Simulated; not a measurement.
## TiO2 monolayer (2H): optical mode 4 A1' against strain, fitted and tested on a withheld row

System: TiO2 monolayer (2H), 1 Ti and 2 O in the cell. From the study “TiO2 monolayer (2H) under biaxial strain in the plane of the sheet”.

Method: DFT PBE, scalar-relativistic, plane waves, PAW; PAW set soft_1. Settings shared by all rows: cutoff 420 eV. These are harmonic frequencies at zero temperature: anharmonic shifts, linewidths and thermal expansion are left out. The starting cell was built on a prototype and not taken from a measurement. Only the zone centre was solved, so an instability at another wavevector cannot show here. In a sheet the LO-TO splitting vanishes at the zone centre, so no such term is missing here.

Optical modes are counted from below at rest and tracked from member to member by their patterns, and modes that stay within 0.3 cm⁻¹ of each other stand once; labels, where given, are those at rest; imaginary frequencies occur in the series; the cell is clamped and the atoms are relaxed.

The table, with one value held back:

| strain (%) | optical mode 4 A1' (cm⁻¹) |
| --- | --- |
| -3 | 725.14 |
| -2 | 722.75 |
| -1 | 720.33 |
| 0 | 717.84 |
| 1 | 715.28 |
| 2 | ? |
| 3 | 709.82 |
| 4 | 706.87 |
| 5 | 703.74 |

What optical mode 4 A1' should the row at strain = 2 % hold? Fit a suitable law to the other rows.

**Law.** A mode that keeps its pattern shifts smoothly with strain, linearly at first; a cubic holds the slope and its change. In symbols, ω = c0 + c1 x + c2 x² + c3 x³, x in %, with optical mode 4 A1' in cm⁻¹.

**Fit.** Least squares on 8 rows gives c0 = 717.844, c1 = -2.5176, c2 = -0.040466 and c3 = -0.0040262.

| strain (%) | computed | fit | computed − fit |
| --- | --- | --- | --- |
| -3 | 725.14 | 725.141 | -0.001 |
| -2 | 722.75 | 722.750 | 0.000 |
| -1 | 720.33 | 720.325 | 0.005 |
| 0 | 717.84 | 717.844 | -0.004 |
| 1 | 715.28 | 715.282 | -0.002 |
| 3 | 709.82 | 709.818 | 0.002 |
| 4 | 706.87 | 706.868 | 0.002 |
| 5 | 703.74 | 703.741 | -0.001 |

At zero strain the mode shifts by -2.52 cm⁻¹, or -0.351 %, for each percent of strain.

**Prediction.** At strain = 2 % the law predicts 712.615 cm⁻¹. The computed value is 712.62 cm⁻¹, within one unit of its last digit of the prediction. The row lies between fitted rows, so this is an interpolation. The miss is of the size of the rounding of the printed values.

Wall times in the study that this comes from, which may hold more runs than are used here (PBE, TiO2, 3 atoms, cutoff 420 eV), all on 4 threads of Arm Neoverse N1, shared host:

| run | k-mesh | runs | wall time |
| --- | --- | --- | --- |
| cell relaxation | 9×9×1 | 1 | 22 s |
| cell relaxation | 12×12×1 | 2 | 10 to 13 s each |
| DFPT phonons | 12×12×1 | 9 | 48 to 60 s each |
| relaxation of atoms | 12×12×1 | 8 | 9.6 to 15 s each |

[Hosts, paths, dates, database ids (printed as entryN), source tags and the programs' standing remarks are cut or masked in the printed files.]
